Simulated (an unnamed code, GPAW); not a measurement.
# Ga2SSe monolayer: simulated STM images, part 2 of 3

Wanted: filled- and empty-state images of Ga2SSe monolayer, with its work function.

GPAW 26.7.0 and the unnamed code; unnamed-code plane waves; layer without images along its normal, relaxation of atoms and in-plane cell (the session's first sound run).

So far. Step 2 (Relaxing the atoms): The relaxation lowered the energy of the cell by 0.161 eV.

### 3. Plane waves, PBE

With the geometry fixed, the planar mean of the potential gives the vacuum level on each side.

This step: GPAW, PAW setups; slab in vacuum (GPAW 26.7.0).

The cell differs from the one that the last finished run ended in (c 32.759 → 18.722 Å).

run.py reads:

```python
import json
import numpy as np
from ase import Atoms
from ase.dft.stm import STM
from gpaw import GPAW, PW

slab = Atoms(
    ['Se', 'Ga', 'Ga', 'S'],
    positions=[
        [-0.00000, 2.14930, 7.00000],
        [-0.00000, 0.00000, 8.21219],
        [-0.00000, 0.00000, 10.68166],
        [-0.00000, 2.14930, 11.72180]],
    cell=[[3.72269, 0.0, 0.0], [-1.86135, 3.22394, -0.0], [0.0, -0.0, 18.7218]],
    pbc=[True, True, False])

slab.calc = GPAW(mode=PW(400), xc='PBE', kpts={'size': (9, 9, 1), 'gamma': True},
                 occupations={'name': 'fermi-dirac', 'width': 0.05}, nbands='200%',
                 convergence={'density': 1e-05}, maxiter=200,
                 poissonsolver={'dipolelayer': 'xy'},
                 symmetry={'tolerance': 1e-3}, txt='slab.txt')
result = {}
energy = slab.get_potential_energy()
fermi = slab.calc.get_fermi_level()
v = slab.calc.get_electrostatic_potential().mean((0, 1)) - fermi
n = slab.calc.get_pseudo_density().mean((0, 1))
L = slab.cell[2, 2]
z = np.arange(len(v)) * L / len(v)
low, high = slab.positions[:, 2].min(), slab.positions[:, 2].max()
below, above = np.interp([low - 4.8, high + 4.8], z, v)
slopes = [np.interp(x, z, np.gradient(v, z)) for x in (low - 4.8, high + 4.8)]
eps = np.array([[slab.calc.get_eigenvalues(k, s) for k in range(len(slab.calc.get_ibz_k_points()))]
                for s in range(slab.calc.get_number_of_spins())]) - fermi
top, bottom = eps[eps < 0].max(), eps[eps > 0].min()
dipole = slab.get_dipole_moment()[2]
print(f'energy {energy:.4f} eV, Fermi level {fermi:.4f} eV, dipole {dipole:.5f} e A')
print(f'potential 4.8 A off the faces, from the Fermi level: lower {below:.4f} eV, upper {above:.4f} eV')
print(f'slope of the potential there: lower {slopes[0]:.5f}, upper {slopes[1]:.5f} eV/A')
print(f'nearest levels on the mesh: {top:.4f} and {bottom:.4f} eV')
print('magnetic moment', round(slab.get_magnetic_moment(), 3))
result.update(energy=energy, fermi=fermi, dipole=dipole, below=below, above=above, slopes=slopes, edges=[top, bottom],
              z=z.tolist(), v=v.tolist(), n=n.tolist(), positions=slab.positions.tolist(),
              forces=slab.get_forces(apply_constraint=False).tolist(), moments=slab.get_magnetic_moments().tolist())

# Images need the states of the whole zone, up to time reversal
slab.calc = slab.calc.fixed_density(symmetry={'point_group': False}, txt='states.txt',
                                    convergence={'bands': 'CBM+2.3'})
stm = STM(slab)
result['stm'] = []
for bias in [-1.5, 2.0]:
    height = high + 3.5
    current = stm.get_averaged_current(bias, height)
    x, y, h = stm.scan(bias, current)
    i, f = divmod(height / L * stm.ldos.shape[2], 1)
    I = abs((1 - f) * stm.ldos[:, :, int(i)] + f * stm.ldos[:, :, int(i) + 1])
    print(f'bias {bias} V: mean current at 3.5 A {current:.4e}, corrugation {np.ptp(h):.4f} A')
    result['stm'].append(dict(bias=bias, current=current, h=(h - high).tolist(), I=I.tolist()))
json.dump(result, open('result.json', 'w'))
```

Started as:

```sh
$ OMP_NUM_THREADS=1 OPENBLAS_NUM_THREADS=1 python run.py
```

Output:

```text
energy -15.8380 eV, Fermi level -0.9040 eV, dipole -0.01724 e A
potential 4.8 A off the faces, from the Fermi level: lower 4.8288 eV, upper 5.0857 eV
slope of the potential there: lower -0.00006, upper -0.00002 eV/A
nearest levels on the mesh: -1.0728 and 0.9655 eV
magnetic moment 0.0
bias -1.5 V: mean current at 3.5 A 9.4567e-06, corrugation 0.2723 A
bias 2.0 V: mean current at 3.5 A 2.2491e-05, corrugation 0.1534 A
```

This step gave:

* dipole along the normal: -0.01724 e·Å
* levels nearest the Fermi level on the mesh: -1.073, 0.9655 eV from the Fermi level
* upper work function: 5.086 eV
* lower work function: 4.829 eV
* corrugation -1.5: 0.2723 Å
* corrugation 2: 0.1534 Å
* upper ionisation energy: 6.158 eV

The electrostatic potential energy of an electron (without an applied field's), less the Fermi level, planar mean by z:

z (Å), electrostatic potential energy of an electron (without an applied field's), less the Fermi level, planar mean (eV) and a bar from the least value:
```
      0.0        5.0 ##############################
      0.5        4.8 ##############################
      1.0        4.8 ##############################
      1.5        4.8 ##############################
      2.0        4.8 ##############################
      2.5        4.8 ##############################
      3.0        4.8 ##############################
      3.5        4.8 ##############################
      4.0        4.8 ##############################
      4.5        4.8 ##############################
      5.0        4.7 #############################
      5.5        4.3 #############################
      6.0        2.5 ##########################
      6.5       -4.5 #################
      7.0      -16.2 
      7.5       -8.7 ###########
      8.0       -9.3 ##########
      8.5       -7.0 #############
      9.0       -0.1 #######################
      9.5        1.8 #########################
     10.0       -1.2 #####################
     10.5       -8.7 ###########
     11.0       -9.4 ##########
     11.5      -12.8 #####
     12.0       -8.7 ###########
     12.5        1.5 #########################
     13.0        4.3 #############################
     13.5        4.9 ##############################
     14.0        5.0 ##############################
     14.5        5.1 ##############################
     15.0        5.1 ##############################
     15.5        5.1 ##############################
     16.0        5.1 ##############################
     16.5        5.1 ##############################
     17.0        5.1 ##############################
     17.5        5.1 ##############################
     18.0        5.1 ##############################
     18.5        5.0 ##############################
```

Table of pseudo valence density, planar mean by z:

| z (Å) | pseudo valence density, planar mean (e/Å³) |
| --- | --- |
| 0.00 | -1.2e-6 |
| 0.62 | 1.3e-6 |
| 1.25 | -9.4e-7 |
| 1.87 | 1.5e-6 |
| 2.50 | 3.7e-6 |
| 3.12 | 2.3e-5 |
| 3.74 | 1.4e-4 |
| 4.37 | 8.7e-4 |
| 5.20 | 0.0102 |
| 5.82 | 0.0648 |
| 6.45 | 0.278 |
| 7.07 | 0.219 |
| 7.70 | 0.361 |
| 8.32 | 0.0480 |
| 8.94 | 0.140 |
| 9.57 | 0.102 |
| 10.19 | 0.157 |
| 10.82 | 0.134 |
| 11.44 | 0.420 |
| 12.07 | 0.322 |
| 12.69 | 0.101 |
| 13.31 | 0.0153 |
| 14.15 | 0.00117 |
| 14.77 | 1.8e-4 |
| 15.39 | 2.9e-5 |
| 16.02 | 4.5e-6 |
| 16.64 | 0 |
| 17.27 | 9.5e-7 |
| 17.89 | -1.0e-6 |
| 18.51 | 1.3e-6 |

Tip height over the top atom over a1 and a2. Sample bias -1.5 V, constant current at the mean current 3.5 Å over the top atom.

Values in Å, 12 rows by 16 columns, each cell a mean:
```
3.39 3.41 3.44 3.48 3.51 3.55 3.57 3.58 3.58 3.56 3.54 3.50 3.46 3.43 3.40 3.39
3.42 3.45 3.49 3.53 3.57 3.60 3.61 3.61 3.60 3.58 3.55 3.51 3.47 3.43 3.41 3.40
3.46 3.50 3.55 3.59 3.62 3.63 3.64 3.64 3.62 3.59 3.55 3.50 3.46 3.43 3.42 3.43
3.49 3.54 3.58 3.62 3.64 3.65 3.65 3.64 3.61 3.58 3.53 3.48 3.44 3.43 3.43 3.45
3.53 3.57 3.61 3.63 3.64 3.64 3.63 3.62 3.58 3.54 3.49 3.45 3.43 3.43 3.44 3.47
3.54 3.58 3.60 3.62 3.63 3.62 3.61 3.58 3.54 3.50 3.46 3.43 3.42 3.43 3.45 3.49
3.53 3.56 3.58 3.59 3.58 3.57 3.55 3.52 3.48 3.44 3.42 3.41 3.41 3.42 3.45 3.49
3.50 3.53 3.54 3.54 3.53 3.52 3.49 3.47 3.44 3.41 3.40 3.40 3.41 3.42 3.45 3.47
3.46 3.47 3.48 3.47 3.46 3.45 3.44 3.43 3.42 3.41 3.40 3.41 3.41 3.43 3.44 3.45
3.43 3.43 3.43 3.43 3.43 3.43 3.43 3.43 3.43 3.42 3.42 3.43 3.43 3.43 3.43 3.43
3.39 3.39 3.40 3.41 3.42 3.43 3.45 3.46 3.47 3.47 3.46 3.45 3.44 3.43 3.42 3.40
3.38 3.39 3.40 3.43 3.45 3.47 3.50 3.52 3.52 3.52 3.50 3.47 3.45 3.43 3.41 3.39
```
Columns: a1 from 0 to 0.944; rows upwards: a2 from 0 to 0.944.

Local density of states summed over the bias window over a1 and a2. Sample bias -1.5 V, constant height 3.5 Å over the top atom.

Ten even steps from '_' (0.69 × 1e-5 arbitrary) to '@' (1.46 × 1e-5 arbitrary):
```
____....::--==++++++++==--::....____
__....::==++++******++++==::....____
....::==++**########**++==::....____
..::==++**##%%%%%%##**++==::....__..
::--++**##%%@@@@%%##**++--::........
--==++##%%@@@@@@%%##++==--::......::
--++**##%%@@@@%%##**++--::........::
==++**##%%%%%%##**++==::..........::
==++**########**++==--::..____..::--
==++++******++++==--::..______..::--
--==++++++++==--::::..________..::::
----======----::....__________....::
::::::::::::::....____________....::
..................__________........
....................................
__________........::::::........____
________....::::::----::::::....____
______....::----======----::....____
```
Columns: a1 from 0 to 0.944; rows upwards: a2 from 0 to 0.944.

Tip height over the top atom over a1 and a2. Sample bias 2 V, constant current at the mean current 3.5 Å over the top atom.

Values in Å, 12 rows by 16 columns, each cell a mean:
```
3.42 3.43 3.45 3.47 3.50 3.52 3.53 3.54 3.54 3.53 3.51 3.49 3.47 3.45 3.43 3.42
3.44 3.46 3.48 3.50 3.52 3.54 3.55 3.55 3.55 3.53 3.51 3.49 3.47 3.45 3.44 3.43
3.47 3.49 3.51 3.53 3.55 3.56 3.56 3.56 3.55 3.53 3.51 3.49 3.47 3.46 3.45 3.45
3.50 3.52 3.54 3.55 3.56 3.57 3.57 3.56 3.55 3.53 3.51 3.49 3.48 3.47 3.47 3.48
3.52 3.54 3.55 3.56 3.56 3.56 3.56 3.55 3.54 3.53 3.51 3.50 3.49 3.49 3.49 3.51
3.53 3.54 3.55 3.55 3.55 3.55 3.55 3.54 3.53 3.52 3.51 3.50 3.49 3.50 3.51 3.52
3.52 3.53 3.53 3.53 3.53 3.53 3.53 3.52 3.52 3.51 3.50 3.50 3.50 3.51 3.51 3.52
3.51 3.51 3.51 3.51 3.51 3.51 3.51 3.51 3.51 3.50 3.50 3.50 3.50 3.50 3.51 3.51
3.47 3.47 3.47 3.47 3.48 3.48 3.49 3.49 3.50 3.50 3.50 3.50 3.50 3.49 3.49 3.48
3.45 3.45 3.45 3.45 3.46 3.47 3.48 3.49 3.50 3.51 3.51 3.50 3.49 3.48 3.47 3.46
3.42 3.42 3.43 3.44 3.45 3.47 3.49 3.51 3.52 3.52 3.51 3.50 3.48 3.46 3.45 3.43
3.41 3.42 3.43 3.45 3.47 3.49 3.51 3.52 3.53 3.52 3.51 3.49 3.47 3.45 3.43 3.42
```
Columns: a1 from 0 to 0.944; rows upwards: a2 from 0 to 0.944.

Local density of states summed over the bias window over a1 and a2. Sample bias 2 V, constant height 3.5 Å over the top atom.

Ten even steps from '0' (1.88 × 1e-5 arbitrary) to '9' (2.57 × 1e-5 arbitrary):
```
001245677776542100
012456788876542100
124567899876542111
345678999876543222
456789999876543223
567899999876543334
678999999876544445
678999998766544456
778888887766555566
677777776665555566
666666666655555566
555555555555555555
444444444555555444
322233344555554433
111122344555544322
000122345666543221
000123456666543210
000134566766543100
```
Columns: a1 from 0 to 0.944; rows upwards: a2 from 0 to 0.944.

Force by atom:

| atom | x (eV/Å) | y (eV/Å) | z (eV/Å) | size |
| --- | --- | --- | --- | --- |
| Se1 | 0.000 | 0.000 | -0.110 | 0.110 |
| Ga2 | 0.000 | 0.000 | 0.057 | 0.057 |
| Ga3 | 0.000 | 0.000 | -0.082 | 0.082 |
| S4 | 0.000 | 0.000 | 0.135 | 0.135 |

The layer is gapped, so the Fermi level lies somewhere inside the gap, set by smearing and numerics, and these work functions are no property of the material; the band edges below the vacuum level are. The potential is flat to 6.1e-5 eV/Å where it is read, so the vacuum is wide enough. The geometry is the other program's minimum; here the largest force on a free atom is 0.14 eV/Å.

(Part 2 of 3 ends here.)

[Logs are printed without paths, hosts, clocks, repeated set-up lines and the standing remarks that a program may print on its own settings, such as how far it seeks lower states.]

[Hosts, paths, dates, database ids (printed as entryN), source tags and the programs' standing remarks are cut or masked in the printed files.]
